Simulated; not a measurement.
# Stretching the linear Sc chain

Aim: how do moment and conductance of the linear Sc chain follow its length?

Calculated with an electronic-structure code; DFT RPBE, plane waves, PAW; relaxation of a chain's period, in the first sound run; inputs show where later runs differ.

Most raw output is cut from this account.

## (1) The starting structure

The cell holds 1 atom: 1 Sc. Its edges and angles: a = 7.500 Å, b = 7.500 Å, c = 3.162 Å, α = 90.0°, β = 90.0°, γ = 90.0°. Vacuum lies along a and b. The structure's axis is c.

## (2) The relaxed wire

Band widths follow the bond lengths, so the chain is relaxed first. The atoms and the third cell vector are free; the box across stays fixed as vacuum. Moments are seeded so that a magnetic state can form if it lies lower. A Fermi-Dirac smearing is set since the result may be a metal. The pressure printed is a third of the stress's trace over the whole box, vacuum included; only the stress along the axis is relaxed.

File input.yaml:

```yaml
crystal:
  lattice:
    - [7.5, 0.0, 0.0]
    - [0.0, 7.5, 0.0]
    - [0.0, 0.0, 3.162]
  atoms:
    - { symbol: Sc, position: [0.5, 0.5, 0.0], spin: 1.0 }
magnetization:
  spin_polarized: true
kpoints:
  mp_grid: { grid: [1, 1, 26] }
scf:
  occupations: { method: fermi_dirac, width: 0.05 }
hamiltonian:
  xc: rpbe
relax:
  cell: { fix: [a, b, alpha, beta, gamma] }
  max_steps: 60
```

Command:

```console
$ dft run input.yaml --threads 4 --pin off --max-ram 8192MiB --backend cpu --events-out ev --progress --plain --runs-dir out
```

The job ended after 12 s (4 threads of Arm Neoverse N1, shared host; peak memory 0.44 GiB; 43 s of CPU time).

The steps of the relaxation:

| step | energy less that of the first step (eV) | largest force component (eV/Å) | pressure (GPa) | volume (Å³) |
| --- | --- | --- | --- | --- |
| 1 | 0.0000 | 0.0000 | -0.55 | 177.86 |
| 2 | -0.0158 | 0.0000 | -0.47 | 174.96 |
| 3 | -0.0298 | 0.0000 | -0.17 | 166.74 |
| 4 | -0.0309 | 0.0000 | -0.23 | 168.53 |
| 5* | -0.0306 | 0.0000 | -0.23 | 168.53 |

Relaxation steps marked * repeat the geometry before them on a plane-wave basis chosen anew for their cell, so energy and pressure can jump there.

| cell as run | before | after | change |
| --- | --- | --- | --- |
| c (Å) | 3.162 | 2.996 | -5.2 % |

The relaxed structure:

```xyz
1
Lattice="7.5000 0.0000 0.0000 0.0000 7.5000 0.0000 0.0000 0.0000 2.9961" Properties=species:S:1:pos:R:3
Sc    3.7500    3.7500    0.0000
```

Numbers from this step:

```
energy at zero smearing    : -2137.5056 eV
total moment               : 1.719 μB
absolute moment            : 1.719 μB
cell length along the wire : 2.996 Å
```

Site moment by atom:

```csv
atom,site moment (μB)
Sc1,1.06
```

The cell's length comes to 2.996 Å with an absolute moment of 1.72 μB a cell.

## (3) The chain at a fixed length, period over the relaxed period 0.88, k-mesh 1×1×31

This step: DFT RPBE, plane waves, PAW; channels and complex bands of a perfect chain.

The period is set to 0.88 times the relaxed one: shorter bonds widen the bands.

The cell differs from the one that the last finished run ended in (c 2.996 → 2.637 Å).

input.yaml, the sections that differ from step 2:

```yaml
crystal:
  lattice:
    - [7.5, 0.0, 0.0]
    - [0.0, 7.5, 0.0]
    - [0.0, 0.0, 2.6365866464]
  atoms:
    - { symbol: Sc, position: [0.5, 0.5, 0.0], spin: 1.06 }
kpoints:
  mp_grid: { grid: [1, 1, 31] }
output:
  transmission:
    e_range: [-2, 2]
    de: 0.035
    kmesh: [1, 1]
    reduced_basis: true
    leads: [[0, 0]]
  stress: true
# magnetization, scf, hamiltonian: as in step 2
# relax: removed
```

Elapsed: 43 s, on 4 threads; peak memory 0.53 GiB; 2.5 min of CPU time.

Numbers from this step:

```yaml
energy_at_zero_smearing: -2137.3488 eV
channels_at_the_energy_nearest_the_fermi_level_spin_up: 4
channels_at_the_energy_nearest_the_fermi_level_spin_down: 4
conductance_of_the_lead_as_this_run_defines_it: 4.000 G₀
band_gap: 0 eV
```

Open channels of the lead against energy, zero at the Fermi level:

```
energy (eV)  spin up  spin down
      -2.00        1          1
      -1.90        1          1
      -1.79        1          1
      -1.69        1          1
      -1.58        1          1
      -1.48        1          1
      -1.37        1          1
      -1.23        1          1
      -1.12        1          1
      -1.02        1          1
      -0.92        1          1
      -0.81        1          1
      -0.70        1          1
      -0.60        1          1
      -0.49        3          3
      -0.39        3          3
      -0.28        3          3
      -0.18        4          4
      -0.07        4          4
      -0.01        4          4
       0.07        4          4
       0.17        4          4
       0.28        4          4
       0.38        4          4
       0.48        5          5
       0.59        5          5
       0.69        6          6
       0.80        6          6
       0.91        6          6
       1.01        4          4
       1.11        4          4
       1.22        4          4
       1.36        4          4
       1.47        4          4
       1.57        4          4
       1.68        4          4
       1.78        4          4
       1.89        4          4
       1.99        2          2
```

At the computed energy nearest the Fermi level there are 4 spin-up and 4 spin-down channels, and the thermal average gives 4.00 G₀.

## (4) The chain at a fixed length, period over the relaxed period 0.92, k-mesh 1×1×30

The period is set to 0.92 times the relaxed one: shorter bonds widen the bands.

The cell differs from the one that the last finished run ended in (c 2.637 → 2.756 Å).

input.yaml, as its differences from that of step 3:

```diff
@@ -4,3 +4,3 @@
     - [0.0, 7.5, 0.0]
-    - [0.0, 0.0, 2.6365866464]
+    - [0.0, 0.0, 2.756431494]
   atoms:
@@ -10,3 +10,3 @@
 kpoints:
-  mp_grid: { grid: [1, 1, 31] }
+  mp_grid: { grid: [1, 1, 30] }
 scf:
```

Elapsed: 40 s, on 4 threads; peak memory 0.52 GiB; 2.3 min of CPU time.

At the computed energy nearest the Fermi level there are 5 spin-up and 1 spin-down channels, and the thermal average gives 2.87 G₀.

For the conductance of the lead as this run defines it, step 3 gave 4.00 G₀; this run, with period over the relaxed period 0.92 and k-mesh 1×1×30, gives 2.87 G₀ (-28 %).

## (5) At a set period, period over the relaxed period 0.96, k-mesh 1×1×28

The period is set to 0.96 times the relaxed one: shorter bonds widen the bands.

The cell differs from the one that the last finished run ended in (c 2.756 → 2.876 Å).

input.yaml, as its differences from that of step 4:

```diff
@@ -4,3 +4,3 @@
     - [0.0, 7.5, 0.0]
-    - [0.0, 0.0, 2.756431494]
+    - [0.0, 0.0, 2.8762763415]
   atoms:
@@ -10,3 +10,3 @@
 kpoints:
-  mp_grid: { grid: [1, 1, 30] }
+  mp_grid: { grid: [1, 1, 28] }
 scf:
```

Wall time 26 s (4 threads); peak memory 0.45 GiB; 94 s of CPU time.

At the computed energy nearest the Fermi level there are 4 spin-up and 1 spin-down channels, and the thermal average gives 2.70 G₀.

Between step 3 and this run (period over the relaxed period 0.96 and k-mesh 1×1×28) the value for the conductance of the lead as this run defines it moves from 4.00 G₀ to 2.70 G₀ (-33 %).

## (6) The chain at a fixed length, period over the relaxed period 1, k-mesh 1×1×27

The period is set to 1.0 times the relaxed one, as the point of reference.

input.yaml, as its differences from that of step 5:

```diff
@@ -4,3 +4,3 @@
     - [0.0, 7.5, 0.0]
-    - [0.0, 0.0, 2.8762763415]
+    - [0.0, 0.0, 2.9961211891]
   atoms:
@@ -10,3 +10,3 @@
 kpoints:
-  mp_grid: { grid: [1, 1, 28] }
+  mp_grid: { grid: [1, 1, 27] }
 scf:
```

Elapsed: 26 s, on 4 threads; peak memory 0.45 GiB; 92 s of CPU time.

At the computed energy nearest the Fermi level there are 4 spin-up and 1 spin-down channels, and the thermal average gives 2.62 G₀.

Between step 3 and this run (period over the relaxed period 1 and k-mesh 1×1×27) the value for the conductance of the lead as this run defines it moves from 4.00 G₀ to 2.62 G₀ (-34 %).

## (7) At a set period, period over the relaxed period 1.04, k-mesh 1×1×26

The period is set to 1.04 times the relaxed one: longer bonds narrow the bands.

The cell differs from the one that the last finished run ended in (c 2.996 → 3.116 Å).

input.yaml, as its differences from that of step 6:

```diff
@@ -4,3 +4,3 @@
     - [0.0, 7.5, 0.0]
-    - [0.0, 0.0, 2.9961211891]
+    - [0.0, 0.0, 3.1159660367]
   atoms:
@@ -10,3 +10,3 @@
 kpoints:
-  mp_grid: { grid: [1, 1, 27] }
+  mp_grid: { grid: [1, 1, 26] }
 scf:
```

Wall time 28 s (4 threads); peak memory 0.45 GiB; 99 s of CPU time.

At the computed energy nearest the Fermi level there are 4 spin-up and 1 spin-down channels, and the thermal average gives 2.59 G₀. The change of length costs 0.019 eV a cell and leaves an absolute moment of 1.69 μB a cell.

Between step 3 and this run (period over the relaxed period 1.04 and k-mesh 1×1×26) the value for the conductance of the lead as this run defines it moves from 4.00 G₀ to 2.59 G₀ (-35 %).

## (8) At a set period, period over the relaxed period 1.08, k-mesh 1×1×25

The period is set to 1.08 times the relaxed one: longer bonds narrow the bands.

The cell differs from the one that the last finished run ended in (c 3.116 → 3.236 Å).

input.yaml, as its differences from that of step 7:

```diff
@@ -4,3 +4,3 @@
     - [0.0, 7.5, 0.0]
-    - [0.0, 0.0, 3.1159660367]
+    - [0.0, 0.0, 3.2358108842]
   atoms:
@@ -10,3 +10,3 @@
 kpoints:
-  mp_grid: { grid: [1, 1, 26] }
+  mp_grid: { grid: [1, 1, 25] }
 scf:
```

It took 26 s on 4 threads; peak memory 0.45 GiB.

At the computed energy nearest the Fermi level there are 4 spin-up and 1 spin-down channels, and the thermal average gives 2.59 G₀. The change of length costs 0.062 eV a cell and leaves an absolute moment of 1.64 μB a cell.

Between step 3 and this run (period over the relaxed period 1.08 and k-mesh 1×1×25) the value for the conductance of the lead as this run defines it moves from 4.00 G₀ to 2.59 G₀ (-35 %).

## (9) The chain at a fixed length, period over the relaxed period 1.13, k-mesh 1×1×24

The period is set to 1.13 times the relaxed one: longer bonds narrow the bands.

The cell differs from the one that the last finished run ended in (c 3.236 → 3.386 Å).

input.yaml, as its differences from that of step 8:

```diff
@@ -4,3 +4,3 @@
     - [0.0, 7.5, 0.0]
-    - [0.0, 0.0, 3.2358108842]
+    - [0.0, 0.0, 3.3856169437]
   atoms:
@@ -10,3 +10,3 @@
 kpoints:
-  mp_grid: { grid: [1, 1, 25] }
+  mp_grid: { grid: [1, 1, 24] }
 scf:
```

It took 50 s on 4 threads; peak memory 0.61 GiB; 2.9 min of CPU time.

At the computed energy nearest the Fermi level there are 4 spin-up and 1 spin-down channels, and the thermal average gives 2.59 G₀. The change of length costs 0.137 eV a cell and leaves an absolute moment of 1.58 μB a cell.

Between step 3 and this run (period over the relaxed period 1.13 and k-mesh 1×1×24) the value for the conductance of the lead as this run defines it moves from 4.00 G₀ to 2.59 G₀ (-35 %).

## (10) The chain at a fixed length, period over the relaxed period 1.2, k-mesh 1×1×23

The period is set to 1.2 times the relaxed one: longer bonds narrow the bands.

The cell differs from the one that the last finished run ended in (c 3.386 → 3.595 Å).

input.yaml, as its differences from that of step 9:

```diff
@@ -4,3 +4,3 @@
     - [0.0, 7.5, 0.0]
-    - [0.0, 0.0, 3.3856169437]
+    - [0.0, 0.0, 3.5953454269]
   atoms:
@@ -10,3 +10,3 @@
 kpoints:
-  mp_grid: { grid: [1, 1, 24] }
+  mp_grid: { grid: [1, 1, 23] }
 scf:
```

The job ended after 1.7 min (4 threads; peak memory 0.49 GiB; 5.9 min of CPU time).

At the computed energy nearest the Fermi level there are 2 spin-up and 1 spin-down channels, and the thermal average gives 1.78 G₀. The change of length costs 0.246 eV a cell and leaves an absolute moment of 1.53 μB a cell.

Between step 3 and this run (period over the relaxed period 1.2 and k-mesh 1×1×23) the value for the conductance of the lead as this run defines it moves from 4.00 G₀ to 1.78 G₀ (-55 %).

## (11) The chain at a fixed length, period over the relaxed period 1.3, k-mesh 1×1×21

The period is set to 1.3 times the relaxed one: longer bonds narrow the bands.

The cell differs from the one that the last finished run ended in (c 3.595 → 3.895 Å).

input.yaml, as its differences from that of step 10:

```diff
@@ -4,3 +4,3 @@
     - [0.0, 7.5, 0.0]
-    - [0.0, 0.0, 3.5953454269]
+    - [0.0, 0.0, 3.8949575458]
   atoms:
@@ -10,3 +10,3 @@
 kpoints:
-  mp_grid: { grid: [1, 1, 23] }
+  mp_grid: { grid: [1, 1, 21] }
 scf:
```

Wall time 88 s (4 threads); peak memory 0.49 GiB.

At the computed energy nearest the Fermi level there are 2 spin-up and 1 spin-down channels, and the thermal average gives 1.50 G₀. The change of length costs 0.373 eV a cell and leaves an absolute moment of 1.45 μB a cell.

For the conductance of the lead as this run defines it, step 3 gave 4.00 G₀; this run, with period over the relaxed period 1.3 and k-mesh 1×1×21, gives 1.50 G₀ (-62 %).

## (12) The series together

Times are for 4 threads of Arm Neoverse N1, shared host. The series side by side:

| no. | period over the relaxed period | conductance of the lead as this run defines it (G₀) | absolute moment (μB) | energy at zero smearing less the lowest (eV) | time | memory (GiB) |
| --- | --- | --- | --- | --- | --- | --- |
| 1 | 0.88 | 4.000 | 0 | 0.1587 | 43 s | 0.53 |
| 2 | 0.92 | 2.870 | 1.859 | 0.07175 | 40 s | 0.52 |
| 3 | 0.96 | 2.697 | 1.786 | 0.01403 | 26 s | 0.45 |
| 4 | 1 | 2.623 | 1.739 | 0 | 26 s | 0.45 |
| 5 | 1.04 | 2.594 | 1.690 | 0.01873 | 28 s | 0.45 |
| 6 | 1.08 | 2.592 | 1.640 | 0.06181 | 26 s | 0.45 |
| 7 | 1.13 | 2.585 | 1.582 | 0.1373 | 50 s | 0.61 |
| 8 | 1.2 | 1.781 | 1.529 | 0.2458 | 1.7 min | 0.49 |
| 9 | 1.3 | 1.502 | 1.451 | 0.3735 | 88 s | 0.49 |

## (13) Outcome

- relaxed cell length: 2.996 Å
- conductance at period × 0.88: 4.00 G₀
- conductance at period × 1.0: 2.62 G₀
- conductance at period × 1.13: 2.59 G₀
- conductance at period × 1.3: 1.50 G₀
- absolute moment at period × 0.88: 0 μB
- absolute moment at period × 1.0: 1.74 μB
- absolute moment at period × 1.3: 1.45 μB

What this shows: In these runs no moment survives at the shortest period, and one is present from a factor of 0.92 on: longer bonds narrow the bands, which favours exchange splitting. The conductance goes from 4.00 G₀ at the shortest period to 1.50 G₀ at the longest, while the magnetic state changes too. Transport is coherent and elastic here: the atoms are frozen, so scattering by vibrations plays no part. No search over magnetic orders was made; another may lie lower. For the perfect chain only parallel moments were started; its antiparallel and spiral orders were not tested. Conductances of a perfect chain off the multiples of half a G0 come from band edges within the thermal window; the square box also splits pairs of bands that an isolated chain keeps degenerate, which moves such edges. The lead's cell of one atom keeps the chain straight and evenly spaced; a zigzag or dimerised form may lie lower.

[Logs are printed without paths, hosts, clocks, repeated set-up lines and the standing remarks that a program may print on its own settings, such as how far it seeks lower states.]

[Hosts, paths, dates, database ids (printed as entryN), source tags and the programs' standing remarks are cut or masked in the printed files.]
